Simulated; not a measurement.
# A bimetallic surface: Hf on Al(111), half in the top layer, both faces, part 2 of 6

Aim: core-level shifts, shell centres and work function of Hf on Al(111), half in the top layer, both faces. Spin–orbit coupling is left out of the bands throughout.

DFT, LDA, plane-wave PAW, default files, scalar-relativistic.

So far: Set-up; The clean face.

**2. The clean face (continued)**

How the area divides among the shells (%):

```
shell  21.2 eV  100 eV  1253.6 eV  1486.7 eV  5414.7 eV
Al 3s     80.7    43.6       84.5       86.9       96.8
Al 3p     19.3    56.4       15.5       13.1        3.2
```

Cross sections used, in Mb an electron:

```
shell  21.2 eV  100 eV  1253.6 eV  1486.7 eV  5414.7 eV
Al 3s     0.15   0.053     5.1e-4     3.5e-4     1.3e-5
Al 3p    0.070   0.040     6.9e-5     4.0e-5     4.4e-7
```

At the Fermi level the DOS is 1.72 states/eV a cell, and on the broadened curves Al 3p holds 72 % of the total there.

**3. Relaxing the atoms**

System of this step: HfAl4. The cell holds 20 atoms: 4 Hf and 16 Al. Its edges and angles: a = 5.713 Å, b = 5.713 Å, c = 23.330 Å, α = 90.0°, β = 90.0°, γ = 60.0°. It derives from Al. How the cell was made: overlayer; added: Hf; how: half in the top layer, both faces. Regions: L1, 4 atoms (2 Al and 2 Hf); L2, 4 atoms (4 Al); L3, 4 atoms (4 Al); rest, 8 atoms (6 Al and 2 Hf). Vacuum lies along c.

Levels and vacuum steps follow bond lengths, so the atoms are relaxed first. 4 atoms are held to stand for the bulk.

Contents of input.yaml:

```yaml
crystal:
  lattice:
    - [5.713422792, 0.0, 0.0]
    - [2.856711396, 4.9479692804, 0.0]
    - [0.0, 0.0, 23.3299803501]
  atoms:
    - { symbol: Hf, position: [0.0, 0.0, 0.699956884] }
    - { symbol: Hf, position: [0.5, 0.0, 0.699956884] }
    - { symbol: Al, position: [0.0, 0.5, 0.699956884] }
    - { symbol: Al, position: [0.5, 0.5, 0.699956884] }
    - { symbol: Al, position: [0.833333333, 0.333333333, 0.599978442] }
    - { symbol: Al, position: [0.333333333, 0.333333333, 0.599978442] }
    - { symbol: Al, position: [0.833333333, 0.833333333, 0.599978442] }
    - { symbol: Al, position: [0.333333333, 0.833333333, 0.599978442] }
    - { symbol: Al, position: [0.166666667, 0.166666667, 0.5] }
    - { symbol: Al, position: [0.666666667, 0.166666667, 0.5] }
    - { symbol: Al, position: [0.166666667, 0.666666667, 0.5] }
    - { symbol: Al, position: [0.666666667, 0.666666667, 0.5] }
    - { symbol: Al, position: [0.0, 0.0, 0.400021558] }
    - { symbol: Al, position: [0.5, 0.0, 0.400021558] }
    - { symbol: Al, position: [0.0, 0.5, 0.400021558] }
    - { symbol: Al, position: [0.5, 0.5, 0.400021558] }
    - { symbol: Hf, position: [0.833333333, 0.333333333, 0.300043116] }
    - { symbol: Hf, position: [0.333333333, 0.333333333, 0.300043116] }
    - { symbol: Al, position: [0.833333333, 0.833333333, 0.300043116] }
    - { symbol: Al, position: [0.333333333, 0.833333333, 0.300043116] }
kpoints:
  mp_grid: { grid: [6, 6, 1] }
scf:
  occupations: { method: fermi_dirac, width: 0.05 }
  n_extra_bands: 16
hamiltonian:
  xc: lda
  pseudopotentials: { kind: paw }
output:
  forces: true
  write_potential: true
  volumetric_format: []
relax:
  f_tol: 0.03
  max_steps: 45
  constraints: [{ sites: [8, 9, 10, 11] }]
```

Run with:

```console
$ dft run input.yaml --threads 4 --pin off --max-ram 14336MiB --backend cpu --events-out ev --progress --plain --runs-dir out
```

Numbers of over 12 decimals in the logs are rounded to 6 here.

The program printed:

```text
[...]
Crystal: 20 atoms, lattice volume = 659.535 Å³
Basis set: ecut = 420 eV, 12941 PW (Γ)
Bands: 92, of which v1, the nominal top of the filled ones, is band 76 counted from 1 (75 counted from 0)
Symmetry: 8 space group operations
[...]
k-points: 13 of 36
[...]
SCF iter   1: F=—  HF=-70110.140169 eV  |F-HF|=—  |Δ(HF+E_count)|=         —  Δρ=5.01e-3  dr2=1.79e0  ethr=1.77e-3  ⟨swp⟩=9.1  Hψ=5249  notcnv=0  defer=4
[...]
SCF iter   7: F=-70110.047952 eV  HF=-70110.047952 eV  |F-HF|=5.58e-7  |Δ(HF+E_count)|=   2.46e-6  Δρ=1.39e-5  dr2=2.04e-6  ethr=1.48e-8  ⟨swp⟩=13.3  Hψ=12669  notcnv=0
SCF 1 converged in 7 iterations: F = -70110.047952 eV  dr2 = 2.04e-6
[...]
relax step   1: F+E_penalty+E_count = -70110.04795178 eV  Δ(F+E_penalty+E_count) = +0.000e0 eV  max|allowed force component| = 4.612e-1 eV/Å  Δτ_max = 0.0000 Å  (7 SCF iters, dr2 threshold 2.25e-5 eV, accepted)
[...]
SCF iter   7: F=-70110.241322 eV  HF=-70110.241327 eV  |F-HF|=4.63e-6  |Δ(HF+E_count)|=   1.87e-6  Δρ=1.96e-5  dr2=9.08e-6  ethr=8.75e-9  ⟨swp⟩=13.7  Hψ=13007  notcnv=0
SCF 2 converged in 7 iterations: F = -70110.241322 eV  dr2 = 9.08e-6
relax step   2: F+E_penalty+E_count = -70110.24132227 eV  Δ(F+E_penalty+E_count) = -1.934e-1 eV  max|allowed force component| = 4.586e-1 eV/Å  Δτ_max = 0.1919 Å  (7 SCF iters, dr2 threshold 1.33e-5 eV, accepted)
[...]
SCF iter   6: F=-70110.344791 eV  HF=-70110.344795 eV  |F-HF|=4.25e-6  |Δ(HF+E_count)|=   2.75e-6  Δρ=2.14e-5  dr2=4.64e-6  ethr=8.65e-9  ⟨swp⟩=13.2  Hψ=12783  notcnv=0
SCF 3 converged in 6 iterations: F = -70110.344791 eV  dr2 = 4.64e-6
relax step   3: F+E_penalty+E_count = -70110.34479059 eV  Δ(F+E_penalty+E_count) = -1.035e-1 eV  max|allowed force component| = 1.102e-1 eV/Å  Δτ_max = 0.1050 Å  (6 SCF iters, dr2 threshold 1.31e-5 eV, accepted)
[...]
relax step   4: F+E_penalty+E_count = -70110.38982846 eV  Δ(F+E_penalty+E_count) = -4.504e-2 eV  max|allowed force component| = 1.029e-1 eV/Å  Δτ_max = 0.1799 Å  (9 SCF iters, accepted)
[...]
relax step   5: F+E_penalty+E_count = -70110.41393709 eV  Δ(F+E_penalty+E_count) = -2.411e-2 eV  max|allowed force component| = 7.079e-2 eV/Å  Δτ_max = 0.1418 Å  (8 SCF iters, accepted)
[...]
relax step   6: F+E_penalty+E_count = -70110.42410907 eV  Δ(F+E_penalty+E_count) = -1.017e-2 eV  max|allowed force component| = 3.406e-2 eV/Å  Δτ_max = 0.0699 Å  (6 SCF iters, dr2 threshold 2.37e-6 eV, accepted)
SCF iter   1: F=—  HF=-70110.426728 eV  |F-HF|=—  |Δ(HF+E_count)|=         —  Δρ=6.62e-4  dr2=6.25e-3  ethr=5.94e-5  ⟨swp⟩=3.3  Hψ=2203  notcnv=0  defer=36
[...]
SCF iter   7: F=-70110.425357 eV  HF=-70110.425357 eV  |F-HF|=1.64e-9  |Δ(HF+E_count)|=   6.45e-8  Δρ=1.06e-6  dr2=1.08e-8  ethr=6.58e-11  ⟨swp⟩=10.8  Hψ=9420  notcnv=0
SCF 7 converged in 7 iterations: F = -70110.425357 eV  dr2 = 1.08e-8
relax step   7: F+E_penalty+E_count = -70110.42535695 eV  Δ(F+E_penalty+E_count) = -1.248e-3 eV  max|allowed force component| = 7.915e-3 eV/Å  Δτ_max = 0.0234 Å  (7 SCF iters, accepted)
NSCF: frozen V_eff on 13 k-points
[...]
SCF converged after 7 iterations
Free energy (F): -70110.425357 eV
[...]
Internal energy: -70110.327081 eV  (E = F + TS)
E sigma→0 (E₀):  -70110.376219 eV
Entropy (-TS):   -0.098276 eV (-4.914 meV/atom)
Fermi energy:    3.600452 eV
[...]
--- Forces (eV/Å), atoms counted from 1 ---
  atom   1  Hf     0.00000000     0.00676713     0.00575203
  atom   2  Hf     0.00000000     0.00676713     0.00575203
  atom   3  Al    -0.00000000    -0.00791472    -0.00541410
  atom   4  Al    -0.00000000    -0.00791472    -0.00541410
  atom   5  Al     0.00000000     0.00028110    -0.00054205
  atom   6  Al     0.00000000     0.00028110    -0.00054205
  atom   7  Al     0.00000000     0.00222853     0.00450683
  atom   8  Al     0.00000000     0.00222853     0.00450683
  atom   9  Al     0.00000000     0.00000000     0.00000000
  atom  10  Al     0.00000000     0.00000000     0.00000000
  atom  11  Al    -0.00000000     0.00000000     0.00000000
  atom  12  Al    -0.00000000     0.00000000     0.00000000
  atom  13  Al    -0.00000000    -0.00028110     0.00054205
  atom  14  Al    -0.00000000    -0.00028110     0.00054205
  atom  15  Al    -0.00000000    -0.00222853    -0.00450683
  atom  16  Al    -0.00000000    -0.00222853    -0.00450683
  atom  17  Hf    -0.00000000    -0.00676713    -0.00575203
  atom  18  Hf    -0.00000000    -0.00676713    -0.00575203
  atom  19  Al     0.00000000     0.00791472     0.00541410
  atom  20  Al     0.00000000     0.00791472     0.00541410
  max |Σ_I F_I| component: 3.47e-18 eV/Å
--- Band table (eV; the first three rows and the last of 13) ---
  k-point 0: bands = [... 72 lower, 2.8010, 2.8119, 2.9541, 3.3121, 3.3305, 3.8899, 3.9127, 3.9213, ... 12 higher]
  k-point 1: bands = [... 72 lower, 2.8118, 2.9917, 3.1406, 3.3408, 3.4399, 3.4532, 3.5881, 4.1964, ... 12 higher]
  k-point 2: bands = [... 72 lower, 2.8302, 3.0139, 3.0764, 3.4054, 3.7511, 3.9947, 4.1157, 4.3870, ... 12 higher]
  k-point 12: bands = [... 72 lower, 3.3326, 3.5047, 3.5835, 3.7939, 3.8709, 3.9314, 4.2351, 4.4360, ... 12 higher]
--- Relaxed structure (7 steps of the walk, 7 accepted, 0 SCFs on fresh bases) ---
  F+E_penalty+E_count = -70110.42535695 eV   max|allowed force component| = 7.915e-3 eV/Å
  atoms:
    - { symbol: Hf, position: [0.043626, -0.087252, 0.690178] }
    - { symbol: Hf, position: [0.543626, -0.087252, 0.690178] }
    - { symbol: Al, position: [0.043766, 0.412468, 0.709856] }
    - { symbol: Al, position: [0.543766, 0.412468, 0.709856] }
    - { symbol: Al, position: [0.829428, 0.341143, 0.603744] }
    - { symbol: Al, position: [0.329428, 0.341143, 0.603744] }
    - { symbol: Al, position: [0.831810, 0.836381, 0.591311] }
    - { symbol: Al, position: [0.331810, 0.836381, 0.591311] }
    - { symbol: Al, position: [0.166667, 0.166667, 0.5] }
    - { symbol: Al, position: [0.666667, 0.166667, 0.5] }
    - { symbol: Al, position: [0.166667, 0.666667, 0.5] }
    - { symbol: Al, position: [0.666667, 0.666667, 0.5] }
    - { symbol: Al, position: [0.00390496, -0.00780993, 0.396256] }
    - { symbol: Al, position: [0.503905, -0.00780993, 0.396256] }
    - { symbol: Al, position: [0.00152364, 0.496953, 0.408689] }
    - { symbol: Al, position: [0.501524, 0.496953, 0.408689] }
    - { symbol: Hf, position: [0.789708, 0.420585, 0.309822] }
    - { symbol: Hf, position: [0.289708, 0.420585, 0.309822] }
    - { symbol: Al, position: [0.789567, 0.920865, 0.290144] }
    - { symbol: Al, position: [0.289567, 0.920865, 0.290144] }
```

The job ended after 82 s (4 threads of Arm Neoverse V2, shared host; peak memory 1.8 GiB; 5.3 min of CPU time).

Relaxation path:

```
step  energy less that of the first step (eV)  largest force component (eV/Å)
   1                                   0.0000                          0.4612
   2                                  -0.1934                          0.4586
   3                                  -0.2968                          0.1102
   4                                  -0.3419                          0.1029
   5                                  -0.3660                          0.0708
   6                                  -0.3762                          0.0341
   7                                  -0.3774                          0.0079
```

Forces are held to the 8 operations that the run works with; a distortion that breaks them can't arise in this run.

The atoms that moved most (Å):

```
atom     dx      dy      dz  length
Al19  0.000   0.433  -0.231   0.491
Al20  0.000   0.433  -0.231   0.491
 Al4  0.000  -0.433   0.231   0.491
 Al3  0.000  -0.433   0.231   0.491
Hf17  0.000   0.432   0.228   0.488
Hf18  0.000   0.432   0.228   0.488
 Hf2  0.000  -0.432  -0.228   0.488
 Hf1  0.000  -0.432  -0.228   0.488
```

This step gave:

```yaml
free_energy: -70110.4254 eV
energy_at_zero_smearing: -70110.3762 eV
smearing_term_ts: 0.09828 eV
fermi_energy: 3.600 eV
symmetry_operations: 8
work_function_upper_face: 4.409 eV
work_function_lower_face: 4.409 eV
```

The relaxation ends 19 meV an atom lower, with a largest force component of 0.0079 eV/Å on the free atoms. For the work function, upper face, step 2 gave 4.28 eV; this run, with 20 atoms, gives 4.41 eV (+3 %).

**4. Layer-resolved bands, DOS and potential**

The main run: bands along the zone's path, each state's share in the top and middle regions, the DOS and the planar potential. The cell holds 4 small cells, so the bands are unfolded.

Contents of input.yaml:

```yaml
crystal:
  lattice:
    - [5.713422792, 0.0, 0.0]
    - [2.856711396, 4.9479692804, 0.0]
    - [0.0, 0.0, 23.3299803501]
  atoms:
    - { symbol: Hf, position: [0.043625784, -0.0872515679, 0.6901775517] }
    - { symbol: Hf, position: [0.543625784, -0.0872515679, 0.6901775517] }
    - { symbol: Al, position: [0.0437659179, 0.4124681643, 0.7098562201] }
    - { symbol: Al, position: [0.5437659179, 0.4124681643, 0.7098562201] }
    - { symbol: Al, position: [0.8294283684, 0.3411432631, 0.6037441309] }
    - { symbol: Al, position: [0.3294283684, 0.3411432631, 0.6037441309] }
    - { symbol: Al, position: [0.8318096939, 0.8363806121, 0.5913108949] }
    - { symbol: Al, position: [0.3318096939, 0.8363806121, 0.5913108949] }
    - { symbol: Al, position: [0.1666666667, 0.1666666667, 0.5] }
    - { symbol: Al, position: [0.6666666667, 0.1666666667, 0.5] }
    - { symbol: Al, position: [0.1666666667, 0.6666666667, 0.5] }
    - { symbol: Al, position: [0.6666666667, 0.6666666667, 0.5] }
    - { symbol: Al, position: [0.0039049649, -0.0078099298, 0.3962558691] }
    - { symbol: Al, position: [0.5039049649, -0.0078099298, 0.3962558691] }
    - { symbol: Al, position: [0.0015236394, 0.4969527212, 0.4086891051] }
    - { symbol: Al, position: [0.5015236394, 0.4969527212, 0.4086891051] }
    - { symbol: Hf, position: [0.7897075494, 0.4205849013, 0.3098224483] }
    - { symbol: Hf, position: [0.2897075494, 0.4205849013, 0.3098224483] }
    - { symbol: Al, position: [0.7895674155, 0.9208651691, 0.2901437799] }
    - { symbol: Al, position: [0.2895674155, 0.9208651691, 0.2901437799] }
kpoints:
  mp_grid: { grid: [12, 12, 1] }
scf:
  occupations: { method: fermi_dirac, width: 0.05 }
  n_extra_bands: 20
hamiltonian:
  xc: lda
  pseudopotentials: { kind: paw }
output:
  forces: true
  write_potential: true
  volumetric_format: []
  dos:
    projected:
      site_lists:
        layer_1: [3, 2, 1, 0]
        layer_2: [4, 5, 6, 7]
        layer_3: [8, 9, 10, 11]
        other_layers: [12, 13, 14, 15, 16, 17, 18, 19]
    de: 0.05
    e_range: [-30, 12]
    method: { smearing: { sigma: 0.15, scheme: gaussian } }
  eigenstates:
    kpoints:
      - [0.33333333, -0.33333333, 0.0]
      - [0.25, -0.375, 0.0]
      - [0.16666667, -0.41666667, 0.0]
      - [0.08333333, -0.45833333, 0.0]
      - [0.0, 0.5, 0.0]
      - [-0.08333333, 0.45833333, 0.0]
      # [... 29 more points ...]
      - [0.25, 0.5, 0.0]
      - [0.29166667, -0.41666667, 0.0]
    e_range: [-8.0, 4.0]
    unfold:
      supercell_matrix: [[2, 0, 0], [0, 2, 0], [0, 0, 1]]
      layers:
        axis: 3
        edges: [0.118691, 0.431516, 0.431616, 0.568382, 0.568482, 0.881308]
```

The program printed:

```text
[...]
Crystal: 20 atoms, lattice volume = 659.535 Å³
Basis set: ecut = 420 eV, 12941 PW (Γ)
Bands: 96, of which v1, the nominal top of the filled ones, is band 76 counted from 1 (75 counted from 0)
Symmetry: 8 space group operations
[...]
k-points: 43 of 144
[...]
SCF iter   1: F=—  HF=-70110.630157 eV  |F-HF|=—  |Δ(HF+E_count)|=         —  Δρ=6.27e-3  dr2=4.37e0  ethr=1.77e-3  ⟨swp⟩=7.8  Hψ=17600  notcnv=0  defer=69
[...]
SCF iter   9: F=-70110.407846 eV  HF=-70110.407846 eV  |F-HF|=2.01e-9  |Δ(HF+E_count)|=   5.07e-8  Δρ=7.42e-7  dr2=3.31e-9  ethr=6.58e-11  ⟨swp⟩=24.3  Hψ=35501  notcnv=0
SCF 1 converged in 9 iterations: F = -70110.407846 eV  dr2 = 3.31e-9
[...]
SCF converged after 9 iterations
Free energy (F): -70110.407846 eV
[...]
Internal energy: -70110.306203 eV  (E = F + TS)
E sigma→0 (E₀):  -70110.357025 eV
Entropy (-TS):   -0.101643 eV (-5.082 meV/atom)
Fermi energy:    3.609581 eV
[...]
--- Forces (eV/Å), atoms counted from 1 ---
  atom   1  Hf     0.00000000     0.00592211    -0.01312884
  atom   2  Hf     0.00000000     0.00592211    -0.01312884
  atom   3  Al    -0.00000000    -0.00908531    -0.01303461
  atom   4  Al    -0.00000000    -0.00908531    -0.01303461
  atom   5  Al     0.00000000     0.00970460     0.03614038
  atom   6  Al     0.00000000     0.00970460     0.03614038
  atom   7  Al     0.00000000    -0.00131296     0.05990216
  atom   8  Al     0.00000000    -0.00131296     0.05990216
  atom   9  Al    -0.00000000     0.00000000     0.00000000
  atom  10  Al    -0.00000000     0.00000000     0.00000000
  atom  11  Al    -0.00000000     0.00000000    -0.00000000
  atom  12  Al    -0.00000000     0.00000000    -0.00000000
  atom  13  Al    -0.00000000    -0.00970460    -0.03614038
  atom  14  Al    -0.00000000    -0.00970460    -0.03614038
  atom  15  Al    -0.00000000     0.00131296    -0.05990216
  atom  16  Al    -0.00000000     0.00131296    -0.05990216
  atom  17  Hf    -0.00000000    -0.00592211     0.01312884
  atom  18  Hf    -0.00000000    -0.00592211     0.01312884
  atom  19  Al     0.00000000     0.00908531     0.01303461
  atom  20  Al     0.00000000     0.00908531     0.01303461
  max |Σ_I F_I| component: 2.78e-17 eV/Å
--- Band table (eV; the first three rows and the last of 43) ---
  k-point 0: bands = [... 72 lower, 2.7993, 2.8072, 2.9499, 3.3118, 3.3306, 3.8818, 3.9109, 3.9197, ... 16 higher]
  k-point 1: bands = [... 72 lower, 2.7968, 2.7985, 2.9628, 3.3146, 3.3541, 3.7713, 3.8666, 3.9704, ... 16 higher]
  k-point 2: bands = [... 72 lower, 2.8094, 2.9878, 3.1345, 3.3428, 3.4401, 3.4546, 3.5873, 4.1894, ... 16 higher]
  k-point 42: bands = [... 72 lower, 3.3227, 3.4790, 3.5682, 3.7896, 3.8885, 3.9123, 4.3850, 4.5050, ... 16 higher]
```

The job ended after 91 s (4 threads; peak memory 3 GiB; 6 min of CPU time).

This step gave:

```yaml
free_energy: -70110.4078 eV
energy_at_zero_smearing: -70110.3570 eV
smearing_term_ts: 0.1016 eV
fermi_energy: 3.610 eV
share_of_occupied_states_in_no_projected_shell: 0.0062 of the occupied states in the window
dos_at_the_fermi_level: 12.40 states/eV/cell
```

A(k,E), total over k along the path and E. Zero: Fermi level.

Ten even steps from '0' (0.02 eV⁻¹) to '9' (3.77 eV⁻¹), each cell a mean:
```
124553300010000124442200022441
221314322200000024443310135432
656466433321112334566455553236
334652112223433210234534446443
452334111000000112211245433423
313350111000000123342245544544
434421344431112221343421143455
884514322345444333235334434677
568443221011112111125311234675
676433311100110011343465532346
578742233111000013202423334366
651101001322223320003433233355
933233100012221100131243444549
121311210000100000210233355462
131121031000000003103234421510
023112102300000120031044478210
011311200133333211211216631000
003112121000000002111120000000
000110302100000020111210000000
000211020220001211203210000000
000022012013332012031200000000
000011301300000220211000000000
```
Columns: k along the path (Å⁻¹) from 0 to 3.47; rows upwards: E (eV) from -7.7 to 2.76.

A(k,E), top over k along the path and E. Zero: Fermi level.

Values in eV⁻¹, 12 rows by 16 columns, each cell a mean:
```
0.31 0.51 0.50 0.29 0.17 0.24 0.08 0.08 0.32 0.81 0.59 0.39 0.09 0.33 0.64 0.41
0.65 0.69 0.73 0.52 0.53 0.41 0.32 0.36 0.44 0.59 0.83 0.81 0.79 0.68 0.52 0.63
0.65 0.48 0.46 0.31 0.26 0.17 0.24 0.22 0.22 0.36 0.38 0.41 0.84 0.56 0.53 0.56
0.68 0.59 0.38 0.50 0.61 0.61 0.30 0.33 0.47 0.49 0.60 0.60 0.40 0.73 0.85 0.92
1.07 0.69 0.60 0.54 0.35 0.31 0.58 0.55 0.44 0.35 0.51 0.50 0.41 0.48 0.72 0.96
0.81 1.09 0.68 0.36 0.34 0.24 0.16 0.13 0.20 0.38 0.38 0.65 0.66 0.53 0.60 0.73
0.69 0.34 0.34 0.20 0.19 0.33 0.37 0.42 0.32 0.12 0.33 0.48 0.53 0.56 0.62 0.65
0.26 0.34 0.29 0.30 0.13 0.08 0.13 0.07 0.04 0.28 0.19 0.41 0.51 0.59 0.49 0.32
0.15 0.31 0.33 0.24 0.30 0.31 0.12 0.17 0.37 0.22 0.34 0.24 0.63 0.59 0.35 0.12
0.06 0.21 0.26 0.27 0.20 0.12 0.31 0.28 0.16 0.27 0.23 0.35 0.16 0.08 0.06 0.06
0.04 0.09 0.21 0.25 0.26 0.31 0.12 0.19 0.27 0.26 0.26 0.17 0.02 0.02 0.03 0.03
0.03 0.01 0.17 0.27 0.30 0.21 0.26 0.19 0.30 0.22 0.27 0.09 0.01 0.01 0.01 0.03
```
Columns: k along the path (Å⁻¹) from 0 to 3.47; rows upwards: E (eV) from -7.7 to 2.76.

A(k,E), middle over k along the path and E. Zero: Fermi level.

Values in eV⁻¹, 12 rows by 16 columns, each cell a mean:
```
0.26 0.30 0.34 0.52 0.10 0.02 0.01 0.01 0.03 0.26 0.33 0.25 0.04 0.28 0.41 0.30
0.52 0.49 0.79 0.37 0.14 0.22 0.22 0.22 0.21 0.24 0.32 0.26 0.45 0.43 0.46 0.55
0.41 0.34 0.53 0.11 0.05 0.03 0.04 0.04 0.04 0.10 0.28 0.19 0.26 0.29 0.43 0.31
0.27 0.59 0.46 0.08 0.09 0.07 0.02 0.03 0.05 0.10 0.27 0.27 0.13 0.17 0.42 0.35
0.60 0.89 0.27 0.13 0.03 0.05 0.09 0.09 0.08 0.05 0.33 0.31 0.21 0.31 0.50 0.63
0.65 0.48 0.11 0.16 0.20 0.04 0.03 0.03 0.07 0.22 0.17 0.42 0.39 0.30 0.28 0.52
1.25 0.17 0.11 0.06 0.10 0.26 0.27 0.27 0.23 0.06 0.14 0.38 0.28 0.27 0.31 1.04
0.36 0.17 0.13 0.12 0.05 0.02 0.02 0.02 0.02 0.10 0.08 0.33 0.40 0.36 0.74 0.72
0.16 0.26 0.18 0.12 0.14 0.14 0.04 0.07 0.16 0.10 0.19 0.13 0.85 1.19 0.73 0.07
0.02 0.34 0.14 0.14 0.10 0.06 0.15 0.13 0.08 0.14 0.12 0.23 0.43 0.11 0.03 0.02
0.01 0.26 0.17 0.14 0.14 0.17 0.06 0.10 0.15 0.14 0.14 0.33 0.04 0.02 0.01 0.01
0.01 0.02 0.47 0.14 0.16 0.11 0.14 0.11 0.16 0.11 0.21 0.30 0.01 0.01 0.01 0.01
```
Columns: k along the path (Å⁻¹) from 0 to 3.47; rows upwards: E (eV) from -7.7 to 2.76.

(Part 2 of 6 ends here.)

[Logs are printed without paths, hosts, clocks, repeated set-up lines and the standing remarks that a program may print on its own settings, such as how far it seeks lower states.]

[Hosts, paths, dates, database ids (printed as entryN), source tags and the programs' standing remarks are cut or masked in the printed files.]

[Maps of the electrostatic potential energy from the program leave out the sawtooth potential of an applied field or a dipole correction, so their vacuum need not be flat; work functions include it.]
